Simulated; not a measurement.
# NaBe2TlSb2 (built on the sites of a database entry of NaBeSb): relaxing the cell for a phonon run

Aim: bring NaBe2TlSb2 (built on the sites of a database entry of NaBeSb) to small forces and stress, as phonons need.

Program: an electronic-structure code. Level of theory: DFT PBEsol, scalar-relativistic, plane waves, PAW. Results are calculated unless marked as measured.

This is a report of a sequence of runs, with most program output left out.

The structure was built from a prototype and need not be the compound's stable phase.

**1. Set-up**

The structure is trigonal, space group P-3m1 (No. 164). The conventional cell has a = 4.037 Å, b = 4.037 Å, c = 9.079 Å, α = 90.00°, β = 90.00°, γ = 120.00°. Nearest to Na lie 6 Be at 3.25 Å and 6 Sb at 3.25 Å. Nearest to Tl lie 6 Be at 3.25 Å and 6 Sb at 3.25 Å. Be has 3 Sb at 2.33 Å and 3 Tl at 3.25 Å and 3 Na at 3.25 Å nearest. Sb has 3 Be at 2.33 Å and 3 Tl at 3.25 Å and 3 Na at 3.25 Å nearest. Farther neighbours are not listed.

**2. A coarse first look**

First a cheap look: the gap decides the mesh and the occupations, the pressure tells how far the cell has to move.

File input.yaml:

```yaml
crystal:
  lattice:
    - [4.03674, 0.0, 0.0]
    - [-2.01837, 3.49592, 0.0]
    - [0.0, 0.0, 9.07876]
  atoms:
    - { symbol: Na, position: [0.0, 0.0, 0.0] }
    - { symbol: Tl, position: [0.0, 0.0, 0.5] }
    - { symbol: Be, position: [0.3333333333, 0.6666666667, 0.75] }
    - { symbol: Be, position: [0.6666666667, 0.3333333333, 0.25] }
    - { symbol: Sb, position: [0.3333333333, 0.6666666667, 0.25] }
    - { symbol: Sb, position: [0.6666666667, 0.3333333333, 0.75] }
kpoints:
  mp_grid: { grid: [6, 6, 2] }
hamiltonian:
  xc: pbesol
scf:
  occupations: { method: gaussian, width: 0.1 }
output:
  forces: true
  stress: true
  eigenvalues: true
```

Command:

```
$ dft run input.yaml --threads 8 --pin off --max-ram 14336MiB --backend cpu --events-out ev --progress --plain --runs-dir out
```

Wall time 1.3 s (8 threads of Arm Neoverse V2, shared host); peak memory 0.55 GiB.

Numbers from this step:

```
pressure          : 5.603 GPa
volume per atom   : 21.35 Å³
gap on the k-mesh : 0 eV
```

The coarse mesh shows no gap and a pressure of 5.6 GPa.

**3. Bringing the structure to rest, k-mesh 12×12×4, smearing width 0.1 eV**

Harmonic phonons are second derivatives at a point where the forces vanish, and they are wanted at zero stress, so atoms and cell are relaxed first.

input.yaml, as its differences from that of step 2:

```diff
@@ -13,3 +13,3 @@
 kpoints:
-  mp_grid: { grid: [6, 6, 2] }
+  mp_grid: { grid: [12, 12, 4] }
 hamiltonian:
@@ -22 +22,10 @@
   eigenvalues: true
+  write_density: true
+  write_potential: true
+  elf: true
+  volumetric_format: npy
+relax:
+  adjacent_minimum: "off"
+  f_tol: 0.005
+  max_steps: 80
+  cell: { stress_tol: 0.05 }
```

It took 14 s on 8 threads; peak memory 0.76 GiB; 1.7 min of CPU time.

Step by step:

```csv
step,energy less that of the first step (eV),largest force component (eV/Å),pressure (GPa),volume (Å³)
1,0.0000,0.4854,5.90,128.12
2,-0.3081,0.1310,-0.01,142.61
3,-0.3306,0.0194,-0.09,144.50
4,-0.3339,0.0052,0.01,145.14
5,-0.3339,0.0007,0.00,145.13
6*,-0.3371,0.0009,0.01,145.13
```

Relaxation steps marked * repeat the geometry before them on a plane-wave basis chosen anew for their cell, so energy and pressure can jump there.

Forces are held to the 12 operations that the run works with; a distortion that breaks them can't arise in this run.

```csv
"conventional cell, symmetrised",before,after,change
a (Å),4.037,4.130,+2.3 %
b (Å),4.037,4.130,+2.3 %
c (Å),9.079,9.826,+8.2 %
volume (Å³/atom),21.35,24.19,+13.3 %
```

The atoms that moved most (Å, as changes of fractional coordinates times the final cell):

```csv
atom,dx,dy,dz,length
Be4,0.000,0.000,-0.134,0.134
Be3,0.000,0.000,0.134,0.134
Sb5,0.000,0.000,-0.118,0.118
Sb6,0.000,0.000,0.118,0.118
```

Final coordinates:

```cif
data_structure
_symmetry_space_group_name_H-M 'P 1'
_symmetry_Int_Tables_number 1
_cell_length_a 4.1298
_cell_length_b 4.1298
_cell_length_c 9.8260
_cell_angle_alpha 90.000
_cell_angle_beta 90.000
_cell_angle_gamma 120.000
_cell_volume 145.13
loop_
_atom_site_label
_atom_site_type_symbol
_atom_site_fract_x
_atom_site_fract_y
_atom_site_fract_z
_atom_site_occupancy
Na1 Na 0.00000 0.00000 0.00000 1
Tl2 Tl 0.00000 0.00000 0.50000 1
Be3 Be 0.33333 0.66667 0.76360 1
Be4 Be 0.66667 0.33333 0.23640 1
Sb5 Sb 0.33333 0.66667 0.23795 1
Sb6 Sb 0.66667 0.33333 0.76205 1
```

Numbers from this step:

```yaml
pressure: 0.01168 GPa
volume_per_atom: 24.19 Å³
gap_on_the_k_mesh: 0.3428 eV
direct_gap_on_mesh: 1.190 eV
```

Electrostatic potential energy in the ac plane at fractional y = 0.000, with atoms of Na and Tl within 0.2 Å of it. With pseudopotentials it is smooth inside the atoms' cores, unlike the true potential.

Values in eV, 24 rows by 14 columns, each cell a mean:
```
-39 -34  -7   3   7   9  10  10   9   9   6   2 -17 -36
 -8  -3   3   6   8   9  10  10  10   9   8   6   1  -5
  6   6   7   8   9   9   9   9   9   9   9   8   7   6
  9   9   9   9   9   8   7   7   7   8   9   9   9   9
 10  10  10   9   8   6   4   3   5   6   8   9  10  10
 10  10  10   9   7   5   2   1   3   5   8   9  10  10
 10  10  10   9   8   6   4   4   5   6   8   9  10  10
  9   9  10   9   9   8   7   7   8   8   9   9  10   9
  5   6   7   8   9   9   9   9   9   9   9   8   7   6
-15 -10   0   5   8   9  10  10  10   9   7   4  -4 -12
-38 -37 -22  -4   6   8  10  10   9   8   3  -8 -30 -37
-34 -38 -35 -14   4   8  10  10   9   7  -1 -20 -39 -37
-37 -39 -31 -10   5   8  10  10   9   7   1 -16 -37 -39
-31 -26 -11   1   7   9  10  10  10   9   5  -1 -18 -28
 -1   1   5   7   9  10  10  10  10   9   8   7   3   0
  8   8   9   9   9   9   9   8   9   9   9   9   9   8
 10  10  10   9   8   7   6   5   6   7   9  10  10  10
 10  10  10   9   7   5   3   2   4   6   8   9  10  10
 10  10  10   9   7   5   2   2   3   6   8   9  10  10
 10  10  10   9   8   7   5   5   6   7   9   9  10  10
  8   8   8   9   9   9   8   8   8   9   9   9   8   8
  2   3   6   7   9   9  10  10   9   9   8   7   5   3
-26 -18  -1   5   8   9  10  10  10   9   7   4  -6 -21
-40 -39 -12   2   7   9  10  10   9   8   6   1 -24 -40
```
Columns run along a (4.1 Å; values clipped at the 3rd and 97th percentile), rows up along c (9.8 Å). Atoms in or near the plane, at fractional coordinates: Na at (0.00, 0.00), Tl at (0.00, 0.50).

ELF in the ac plane at fractional y = 0.000, with atoms of Na and Tl within 0.2 Å of it. It is the smooth field of the valence electrons, not physical close to the nuclei.

Ten even steps from '0' (0.02) to '9' (0.76), each cell a mean:
```
57610011100276
64101355420025
00014788863100
00147899986300
00248999996410
00248999996410
00137999986300
00125799863100
33212366531123
55432122212345
23543200124542
00354200134520
01454200134530
44543111123454
44321234322234
21113578752111
00136899985200
00147999986310
00248999997410
00247999986310
00136899975200
21003577651001
77300133210057
36720011000375
```
Columns run along a (4.1 Å), rows up along c (9.8 Å). Atoms in or near the plane, at fractional coordinates: Na at (0.00, 0.00), Tl at (0.00, 0.50).

Valence density in the ac plane at fractional y = 0.000, with atoms of Na and Tl within 0.2 Å of it. It is the smooth field of the valence electrons, not physical close to the nuclei.

Values in e/Å³, 24 rows by 14 columns, each cell a mean:
```
12  7  1  0  0  0  0  0  0  0  0  0  2  9
 1  1  0  0  0  0  0  0  0  0  0  0  0  1
 0  0  0  0  0  0  0  0  0  0  0  0  0  0
 0  0  0  0  0  0  0  0  0  0  0  0  0  0
 0  0  0  0  0  0  0  0  0  0  0  0  0  0
 0  0  0  0  0  0  0  0  0  0  0  0  0  0
 0  0  0  0  0  0  0  0  0  0  0  0  0  0
 0  0  0  0  0  0  0  0  0  0  0  0  0  0
 0  0  0  0  0  0  0  0  0  0  0  0  0  0
 1  1  0  0  0  0  0  0  0  0  0  0  1  1
 4  3  1  1  0  0  0  0  0  0  0  1  2  3
 8  6  2  1  0  0  0  0  0  0  0  1  4  6
 6  5  2  1  0  0  0  0  0  0  0  1  3  5
 2  2  1  0  0  0  0  0  0  0  0  0  1  2
 0  0  0  0  0  0  0  0  0  0  0  0  0  0
 0  0  0  0  0  0  0  0  0  0  0  0  0  0
 0  0  0  0  0  0  0  0  0  0  0  0  0  0
 0  0  0  0  0  0  0  0  0  0  0  0  0  0
 0  0  0  0  0  0  0  0  0  0  0  0  0  0
 0  0  0  0  0  0  0  0  0  0  0  0  0  0
 0  0  0  0  0  0  0  0  0  0  0  0  0  0
 0  0  0  0  0  0  0  0  0  0  0  0  0  0
 5  2  0  0  0  0  0  0  0  0  0  0  1  3
18 10  1  0  0  0  0  0  0  0  0  0  4 13
```
Columns run along a (4.1 Å), rows up along c (9.8 Å). Atoms in or near the plane, at fractional coordinates: Na at (0.00, 0.00), Tl at (0.00, 0.50).

In this step the volume went from 21.35 to 24.19 Å³/atom.

**4. Bringing the structure to rest, k-mesh 9×9×4, smearing width 0.02 eV**

The relaxation is repeated from its end, on the mesh and smearing that suit the cell and gap now reached.

File input.yaml:

```yaml
crystal:
  lattice:
    - [4.129813784, 0.0, 0.0]
    - [-2.064906892, 3.5765236498, 0.0]
    - [0.0, 0.0, 9.8259528078]
  atoms:
    - { symbol: Na, position: [0.0, 0.0, 0.0] }
    - { symbol: Tl, position: [0.0, 0.0, 0.5] }
    - { symbol: Be, position: [0.3333333333, 0.6666666667, 0.7636044815] }
    - { symbol: Be, position: [0.6666666667, 0.3333333333, 0.2363955185] }
    - { symbol: Sb, position: [0.3333333333, 0.6666666667, 0.2379547516] }
    - { symbol: Sb, position: [0.6666666667, 0.3333333333, 0.7620452484] }
kpoints:
  mp_grid: { grid: [9, 9, 4] }
hamiltonian:
  xc: pbesol
scf:
  occupations: { method: gaussian, width: 0.02 }
output:
  forces: true
  stress: true
  eigenvalues: true
relax:
  adjacent_minimum: "off"
  f_tol: 0.005
  max_steps: 80
  cell: { stress_tol: 0.05 }
```

Run time: 3.2 s. Hardware: 8 threads; peak memory 0.69 GiB.

Little changed from the start: no atom moved by 0.005 Å and no cell edge by 0.1 %.

This step gave:

```
pressure           : 0.01305 GPa
gap on the k-mesh  : 0.4395 eV
direct gap on mesh : 1.170 eV
```

In this step the volume went from 24.19 to 24.19 Å³/atom.

**5. Tight relaxation**

Phonons need a cell at rest on their own settings, so the relaxation is repeated with tight tolerances on forces and stress, using the mesh and the filling of the phonon run that follows.

input.yaml, as its differences from that of step 4:

```diff
@@ -17,3 +17,3 @@
 scf:
-  occupations: { method: gaussian, width: 0.02 }
+  occupations: { method: fixed }
 output:
@@ -24,4 +24,4 @@
   adjacent_minimum: "off"
-  f_tol: 0.005
-  max_steps: 80
-  cell: { stress_tol: 0.05 }
+  f_tol: 0.001
+  max_steps: 60
+  cell: { stress_tol: 0.01 }
```

Wall time 5.7 s (8 threads); peak memory 0.7 GiB; 40 s of CPU time.

Little changed from the start: no atom moved by 0.005 Å and no cell edge by 0.1 %.

This step gave:

```
pressure           : 3.10e-4 GPa
gap on the k-mesh  : 0.4451 eV
volume per atom    : 24.21 Å³
direct gap on mesh : 1.171 eV
```

The largest force component left is 0.42 meV/Å and the pressure is 0.000 GPa, within the tolerances set. The cell now holds 24.21 Å³/atom.

**6. What came out**

| Quantity | Value |
| --- | --- |
| space group after relaxation (within 0.01 Å) | P-3m1 |
| lattice constant a | 4.129 Å |
| lattice constant b | 4.129 Å |
| lattice constant c | 9.835 Å |
| volume per atom | 24.2 Å³ |
| gap on the k-mesh | 0.445 eV |

In words: The largest force component left is 0.42 meV/Å and the pressure is 0.000 GPa, within the tolerances set. The cell now holds 24.21 Å³/atom. The relaxation keeps the symmetry of its start, so it says nothing on stability against lower symmetry. Spin-orbit coupling is left out, which can matter for the heavy elements here. The starting cell was built on a prototype and not taken from a measurement, so the phase need not exist.

[Logs are printed without paths, hosts, clocks, repeated set-up lines and the standing remarks that a program may print on its own settings, such as how far it seeks lower states.]

[Hosts, paths, dates, database ids (printed as entryN), source tags and the programs' standing remarks are cut or masked in the printed files.]
